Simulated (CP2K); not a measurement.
## Near-edge X-ray absorption of cyanate by TDDFT

Where do the core excitations of cyanate lie (C K and O K edges), and which settings decide that?

Main program and level: CP2K 2026.2; linear-response TDDFT with core-valence separation, all-electron GAPW.

This is a report of a sequence of runs, with most program output left out.

### 1. Starting point

Bond lengths: O1–C2 1.405 Å, C2–N3 1.160 Å. Angles: O1–C2–N3 180.0°.

### 2. Relaxing the start structure

The start structure is a rough guess, built from the bonding pattern.

run.inp reads:

```
&GLOBAL
  PROJECT mol
  RUN_TYPE GEO_OPT
  PRINT_LEVEL LOW
&END GLOBAL
&MOTION
  &GEO_OPT
    OPTIMIZER BFGS
    MAX_ITER 60
    MAX_FORCE 6.0E-4
    MAX_DR 6.0E-3
    RMS_DR 3.0E-3
  &END GEO_OPT
&END MOTION
&FORCE_EVAL
  &DFT
    BASIS_SET_FILE_NAME BASIS_MOLOPT_UZH
    POTENTIAL_FILE_NAME POTENTIAL_UZH
    CHARGE -1
    &MGRID
      CUTOFF 320
      REL_CUTOFF 40
    &END MGRID
    &POISSON
      PERIODIC NONE
      PSOLVER WAVELET
    &END POISSON
    &SCF
      EPS_SCF 1.0E-6
      MAX_SCF 60
    &END SCF
    &XC
      &XC_FUNCTIONAL PBE
      &END XC_FUNCTIONAL
    &END XC
  &END DFT
  &SUBSYS
    &CELL
      ABC 10 10 10
      PERIODIC NONE
    &END CELL
    &TOPOLOGY
      &CENTER_COORDINATES
      &END CENTER_COORDINATES
    &END TOPOLOGY
    &COORD
      O     1.168700    0.620700    0.000000
      C    -0.072100   -0.038300    0.000000
      N    -1.096600   -0.582400    0.000000
    &END COORD
    &KIND O
      BASIS_SET TZV2P-MOLOPT-PBE-GTH-q6
      POTENTIAL GTH-PBE-q6
    &END KIND
    &KIND C
      BASIS_SET TZV2P-MOLOPT-PBE-GTH-q4
      POTENTIAL GTH-PBE-q4
    &END KIND
    &KIND N
      BASIS_SET TZV2P-MOLOPT-PBE-GTH-q5
      POTENTIAL GTH-PBE-q5
    &END KIND
  &END SUBSYS
&END FORCE_EVAL
```

On the command line:

```
> OMP_NUM_THREADS=2 cp2k.psmp -i run.inp -o run.out
```

It took 96 s on 2 threads of Arm Neoverse V1, shared host; peak memory 0.63 GiB.

The optimisation converged. Bond lengths (Å): O1–C2 1.244, C2–N3 1.204.

### 3. C K edge, PBEh(45%), aug-cc-pVTZ

One atom of each bonding pattern is excited: C2 (bonded to N and O).

run.inp reads:

```
&GLOBAL
  PROJECT mol
  RUN_TYPE ENERGY
  PRINT_LEVEL LOW
&END GLOBAL
&FORCE_EVAL
  &DFT
    BASIS_SET_FILE_NAME EMSL_BASIS_SETS
    POTENTIAL_FILE_NAME POTENTIAL
    AUTO_BASIS RI_XAS MEDIUM
    CHARGE -1
    &MGRID
      CUTOFF 300
      REL_CUTOFF 50
      NGRIDS 5
    &END MGRID
    &QS
      METHOD GAPW
    &END QS
    &POISSON
      PERIODIC NONE
      PSOLVER WAVELET
    &END POISSON
    &SCF
      SCF_GUESS ATOMIC
      EPS_SCF 1.0E-07
      MAX_SCF 60
    &END SCF
    &XC
      &XC_FUNCTIONAL
        &HYB_GGA_XC_PBEH
          _BETA 0.45
        &END HYB_GGA_XC_PBEH
      &END XC_FUNCTIONAL
      &HF
        FRACTION 0.45
        &MEMORY
          MAX_MEMORY 3000
        &END MEMORY
      &END HF
    &END XC
    &XAS_TDP
      &DONOR_STATES
        DEFINE_EXCITED BY_INDEX
        ATOM_LIST 2
        STATE_TYPES 1s
        N_SEARCH 3
        LOCALIZE
      &END DONOR_STATES
      TAMM_DANCOFF T
      N_EXCITED 30
      GRID C 150 200
      &KERNEL
        RI_REGION 3
        &XC_FUNCTIONAL
          &HYB_GGA_XC_PBEH
            _BETA 0.45
          &END HYB_GGA_XC_PBEH
        &END XC_FUNCTIONAL
        &EXACT_EXCHANGE
          FRACTION 0.45
        &END EXACT_EXCHANGE
      &END KERNEL
    &END XAS_TDP
    &LOCALIZE
    &END LOCALIZE
  &END DFT
  &SUBSYS
    &CELL
      ABC 11 11 11
      PERIODIC NONE
    &END CELL
    &TOPOLOGY
      &CENTER_COORDINATES
      &END CENTER_COORDINATES
    &END TOPOLOGY
    &COORD
      O     1.098444    0.554603    0.000000
      C    -0.011962   -0.005825   -0.000000
      N    -1.086482   -0.548778   -0.000000
    &END COORD
    &KIND O
      BASIS_SET aug-cc-pVTZ
      POTENTIAL ALL
    &END KIND
    &KIND C
      BASIS_SET aug-cc-pVTZ
      POTENTIAL ALL
    &END KIND
    &KIND N
      BASIS_SET aug-cc-pVTZ
      POTENTIAL ALL
    &END KIND
  &END SUBSYS
&END FORCE_EVAL
```

Run time: 50 s. Hardware: 2 threads; peak memory 1.4 GiB.

138 basis functions. The leading line of an atom is its first one with 35 % of the strongest within 2.5 eV of its lowest line over the strength cut. The first lines with a strength over 0.0015, states within 0.01 eV together:

```
                  atom  energy (eV)  states  strength, one atom
C2 (bonded to N and O)       284.20       2              0.1377
                             285.12       2              0.0102
                             286.96       2              0.0024
                             290.29       1              0.0018
                             291.98       1              0.0030
                             293.45       2              0.0412
                             295.09       2              0.0062
```

On this uncorrected scale the thresholds (GW2X ionisation energy less its shift, from the run below) lie at C2 281.6 eV; lines above them are discretised continuum.

Broadened with Gaussians of full width 0.5 eV, alike atoms added (oscillator strength per eV; rows of zeros left out):

```
E (eV)    sum
283.50  0.001
283.75  0.028
284.00  0.167
284.25  0.252
284.50  0.095
284.75  0.013
285.00  0.017
285.25  0.016
285.50  0.004
286.50  0.001
286.75  0.004
287.00  0.005
287.25  0.003
287.50  0.003
287.75  0.001
288.50  0.001
288.75  0.001
290.00  0.001
290.25  0.003
290.50  0.002
291.75  0.003
292.00  0.006
292.25  0.003
293.00  0.009
293.25  0.051
293.50  0.075
293.75  0.028
294.00  0.003
294.75  0.004
295.00  0.011
295.25  0.009
295.50  0.002
296.50  0.004
296.75  0.021
297.00  0.030
297.25  0.011
297.50  0.001
```

### 4. GW2X correction, C K edge

Changed: GW2X switched on. The orbitals of the earlier run with this functional and basis are copied in, so most of the SCF is skipped.

Changes to run.inp since step 3:

```diff
@@ -24,3 +24,3 @@
     &SCF
-      SCF_GUESS ATOMIC
+      SCF_GUESS RESTART
       EPS_SCF 1.0E-07
@@ -63,2 +63,4 @@
       &END KERNEL
+      &GW2X
+      &END GW2X
     &END XAS_TDP
```

It took 17 s on 2 threads; peak memory 1.4 GiB; 27 s of CPU time.

The closing ENERGY line (-167.261 Ha) differs from the SCF total energy (-167.999 Ha); it is printed after the GW2X step and isn't used here.

Against PBEh(45%) in aug-cc-pVTZ, the leading line moves by +5.45 eV, to 289.65 eV.

```
atom  GW2X shift (eV)  core ionisation energy (eV)  leading line (eV)  term value (eV)
  C2             5.45                       287.03             289.65            -2.62
```

### 5. O K edge, PBEh(45%), aug-cc-pVTZ

One atom of each bonding pattern is excited: O1 (bonded to C).

Changes to run.inp since step 4:

```diff
@@ -44,3 +44,3 @@
         DEFINE_EXCITED BY_INDEX
-        ATOM_LIST 2
+        ATOM_LIST 1
         STATE_TYPES 1s
@@ -51,3 +51,3 @@
       N_EXCITED 30
-      GRID C 150 200
+      GRID O 150 200
       &KERNEL
@@ -63,4 +63,2 @@
       &END KERNEL
-      &GW2X
-      &END GW2X
     &END XAS_TDP
```

It took 16 s on 2 threads; peak memory 1.4 GiB.

138 basis functions. The leading line of an atom is its first one with 35 % of the strongest within 2.5 eV of its lowest line over the strength cut. The first lines with a strength over 0.0015, states within 0.01 eV together:

```
            atom  energy (eV)  states  strength, one atom
O1 (bonded to C)       529.90       1              0.0029
                       529.92       2              0.0116
                       530.90       2              0.0408
                       531.64       1              0.0064
                       532.23       2              0.0021
                       532.47       1              0.0104
                       533.71       2              0.0127
```

On this uncorrected scale the thresholds (GW2X ionisation energy less its shift, from the run below) lie at O1 526.5 eV; lines above them are discretised continuum.

Broadened with Gaussians of full width 0.5 eV, alike atoms added (oscillator strength per eV; rows of zeros left out):

```
E (eV)    sum
528.75  0.001
529.00  0.001
529.50  0.004
529.75  0.020
530.00  0.025
530.25  0.009
530.50  0.014
530.75  0.061
531.00  0.068
531.25  0.021
531.50  0.011
531.75  0.011
532.00  0.007
532.25  0.016
532.50  0.021
532.75  0.008
533.00  0.001
533.25  0.004
533.50  0.017
533.75  0.024
534.00  0.009
534.25  0.001
534.50  0.003
534.75  0.014
535.00  0.016
535.25  0.005
536.00  0.004
536.25  0.026
536.50  0.043
536.75  0.017
537.00  0.002
539.25  0.001
539.50  0.002
539.75  0.007
540.00  0.018
540.25  0.013
540.50  0.003
```

### 6. GW2X correction, O K edge

Changed: GW2X switched on. The orbitals of the earlier run with this functional and basis are copied in, so most of the SCF is skipped.

Changes to run.inp since step 5:

```diff
@@ -63,2 +63,4 @@
       &END KERNEL
+      &GW2X
+      &END GW2X
     &END XAS_TDP
```

The job ended after 17 s (2 threads; peak memory 1.4 GiB).

The closing ENERGY line (-167.261 Ha) differs from the SCF total energy (-167.999 Ha); it is printed after the GW2X step and isn't used here.

Against PBEh(45%) in aug-cc-pVTZ, the leading line moves by +2.71 eV, to 533.61 eV.

```
atom  GW2X shift (eV)  core ionisation energy (eV)  leading line (eV)  term value (eV)
  O1             2.72                       529.23             533.61            -4.38
```

### 7. Another functional, C K edge

Changed: functional from PBEh(45%) to PBE.

Changes to run.inp since step 3:

```diff
@@ -30,12 +30,5 @@
       &XC_FUNCTIONAL
-        &HYB_GGA_XC_PBEH
-          _BETA 0.45
-        &END HYB_GGA_XC_PBEH
+        &PBE
+        &END PBE
       &END XC_FUNCTIONAL
-      &HF
-        FRACTION 0.45
-        &MEMORY
-          MAX_MEMORY 3000
-        &END MEMORY
-      &END HF
     &END XC
@@ -55,9 +48,5 @@
         &XC_FUNCTIONAL
-          &HYB_GGA_XC_PBEH
-            _BETA 0.45
-          &END HYB_GGA_XC_PBEH
+          &PBE
+          &END PBE
         &END XC_FUNCTIONAL
-        &EXACT_EXCHANGE
-          FRACTION 0.45
-        &END EXACT_EXCHANGE
       &END KERNEL
```

Elapsed: 24 s, on 2 threads; peak memory 0.99 GiB; 40 s of CPU time.

Against PBEh(45%) in aug-cc-pVTZ, the leading line moves by -14.86 eV, to 269.34 eV; the strength of C2's goes from 0.1377 to 0.0017, so the two may not be the same state. The next line of C2 over the strength cut lies 1.60 eV higher, against 0.92.

### 8. Another functional, O K edge

Changed: functional from PBEh(45%) to PBEh(60%).

Changes to run.inp since step 5:

```diff
@@ -24,3 +24,3 @@
     &SCF
-      SCF_GUESS RESTART
+      SCF_GUESS ATOMIC
       EPS_SCF 1.0E-07
@@ -31,3 +31,3 @@
         &HYB_GGA_XC_PBEH
-          _BETA 0.45
+          _BETA 0.60
         &END HYB_GGA_XC_PBEH
@@ -35,3 +35,3 @@
       &HF
-        FRACTION 0.45
+        FRACTION 0.6
         &MEMORY
@@ -56,3 +56,3 @@
           &HYB_GGA_XC_PBEH
-            _BETA 0.45
+            _BETA 0.60
           &END HYB_GGA_XC_PBEH
@@ -60,3 +60,3 @@
         &EXACT_EXCHANGE
-          FRACTION 0.45
+          FRACTION 0.6
         &END EXACT_EXCHANGE
```

Elapsed: 35 s, on 2 threads; peak memory 1.4 GiB.

For O1 the rule picks another line of the list in the two runs, so no shift is given.

### 9. Another functional, C K edge

Changed: functional from PBEh(45%) to PBEh(60%). The orbitals of the earlier run with this functional and basis are copied in, so most of the SCF is skipped.

Changes to run.inp since step 3:

```diff
@@ -24,3 +24,3 @@
     &SCF
-      SCF_GUESS ATOMIC
+      SCF_GUESS RESTART
       EPS_SCF 1.0E-07
@@ -31,3 +31,3 @@
         &HYB_GGA_XC_PBEH
-          _BETA 0.45
+          _BETA 0.60
         &END HYB_GGA_XC_PBEH
@@ -35,3 +35,3 @@
       &HF
-        FRACTION 0.45
+        FRACTION 0.6
         &MEMORY
@@ -56,3 +56,3 @@
           &HYB_GGA_XC_PBEH
-            _BETA 0.45
+            _BETA 0.60
           &END HYB_GGA_XC_PBEH
@@ -60,3 +60,3 @@
         &EXACT_EXCHANGE
-          FRACTION 0.45
+          FRACTION 0.6
         &END EXACT_EXCHANGE
```

Run time: 16 s. Hardware: 2 threads; peak memory 1.4 GiB; 26 s of CPU time.

Against PBEh(45%) in aug-cc-pVTZ, the leading line moves by +3.76 eV, to 287.96 eV; the strength of C2's goes from 0.1377 to 0.1708. The next line of C2 over the strength cut lies 7.60 eV higher, against 0.92.

### 10. Another functional, O K edge

Changed: functional from PBEh(45%) to PBE. The orbitals of the earlier run with this functional and basis are copied in, so most of the SCF is skipped.

Changes to run.inp since step 5:

```diff
@@ -30,12 +30,5 @@
       &XC_FUNCTIONAL
-        &HYB_GGA_XC_PBEH
-          _BETA 0.45
-        &END HYB_GGA_XC_PBEH
+        &PBE
+        &END PBE
       &END XC_FUNCTIONAL
-      &HF
-        FRACTION 0.45
-        &MEMORY
-          MAX_MEMORY 3000
-        &END MEMORY
-      &END HF
     &END XC
@@ -55,9 +48,5 @@
         &XC_FUNCTIONAL
-          &HYB_GGA_XC_PBEH
-            _BETA 0.45
-          &END HYB_GGA_XC_PBEH
+          &PBE
+          &END PBE
         &END XC_FUNCTIONAL
-        &EXACT_EXCHANGE
-          FRACTION 0.45
-        &END EXACT_EXCHANGE
       &END KERNEL
```

Elapsed: 7 s, on 2 threads; peak memory 0.97 GiB.

For O1 the rule picks another line of the list in the two runs, so no shift is given.

### 11. GW2X on another functional, C K edge

Changed: functional from PBEh(45%) to PBEh(60%) and GW2X switched on. The orbitals of the earlier run with this functional and basis are copied in, so most of the SCF is skipped.

Changes to run.inp since step 3:

```diff
@@ -24,3 +24,3 @@
     &SCF
-      SCF_GUESS ATOMIC
+      SCF_GUESS RESTART
       EPS_SCF 1.0E-07
@@ -31,3 +31,3 @@
         &HYB_GGA_XC_PBEH
-          _BETA 0.45
+          _BETA 0.60
         &END HYB_GGA_XC_PBEH
@@ -35,3 +35,3 @@
       &HF
-        FRACTION 0.45
+        FRACTION 0.6
         &MEMORY
@@ -56,3 +56,3 @@
           &HYB_GGA_XC_PBEH
-            _BETA 0.45
+            _BETA 0.60
           &END HYB_GGA_XC_PBEH
@@ -60,5 +60,7 @@
         &EXACT_EXCHANGE
-          FRACTION 0.45
+          FRACTION 0.6
         &END EXACT_EXCHANGE
       &END KERNEL
+      &GW2X
+      &END GW2X
     &END XAS_TDP
```

The job ended after 17 s (2 threads; peak memory 1.4 GiB; 27 s of CPU time).

The closing ENERGY line (-167.265 Ha) differs from the SCF total energy (-167.996 Ha); it is printed after the GW2X step and isn't used here.

Against PBEh(45%) in aug-cc-pVTZ, the leading line moves by +3.92 eV, to 288.12 eV. The next line of C2 over the strength cut lies 7.60 eV higher, against 0.92.

```
atom  GW2X shift (eV)  core ionisation energy (eV)  leading line (eV)  term value (eV)
  C2             0.15                       287.42             288.12            -0.70
```

### 12. The C K edge level by level

```
           level  exact exchange (%)  C2 (eV)
             PBE                   0   269.34
       PBEh(45%)                  45   284.20
       PBEh(60%)                  60   287.96
PBEh(45%) + GW2X                  45   289.65
PBEh(60%) + GW2X                  60   288.12
```

Leading lines.

### 13. The O K edge level by level

```
           level  exact exchange (%)  O1 (eV)
             PBE                   0   510.72
       PBEh(45%)                  45  530.90*
       PBEh(60%)                  60   536.61
PBEh(45%) + GW2X                  45  533.61*
```

Leading lines; a star marks one with a weaker line over the strength cut below it.

### 14. Outcome

| Property | Result |
| --- | --- |
| C 1s ionisation energy, PBEh(45%) + GW2X | C2 287.03 eV |
| O 1s ionisation energy, PBEh(45%) + GW2X | O1 529.23 eV |
| C K edge, leading lines, PBEh(45%) + GW2X | C2 289.65 eV |
| O K edge, leading lines, PBEh(45%) + GW2X | O1 533.61 eV |

With GW2X the ionisation energy of C2 follows the functional less (287.03 and 287.42 eV) than the term value does (-2.62 and -0.70 eV). At the C K edge the leading line of C2 moves from 269.3 eV (PBE) to 288.0 eV (PBEh(60%)); with GW2X it lies at 289.6 eV (PBEh(45%)) and 288.1 eV (PBEh(60%)). At the O K edge the leading line of O1 moves from 510.7 eV (PBE) to 536.6 eV (PBEh(60%)); with GW2X it lies at 533.6 eV (PBEh(45%)). Lines are vertical, at one geometry, with no vibrational structure. GW2X ionisation energies and lines can be off by 1 to 2 eV either way, and a good line position may hide errors that cancel. These values hold no scalar relativity, about 0.1 eV for C 1s. Rydberg lines, and the discretised continuum above threshold, depend on the basis and the box. The ion (charge -1) is isolated, with no counter-ion or solvent. In an isolated anion many lines lie above the ionisation threshold and are held only by the finite basis.

[Logs are printed without paths, hosts, clocks, repeated set-up lines and the standing remarks that a program may print on its own settings, such as how far it seeks lower states.]

[Hosts, paths, dates, database ids (printed as entryN), source tags and the programs' standing remarks are cut or masked in the printed files.]
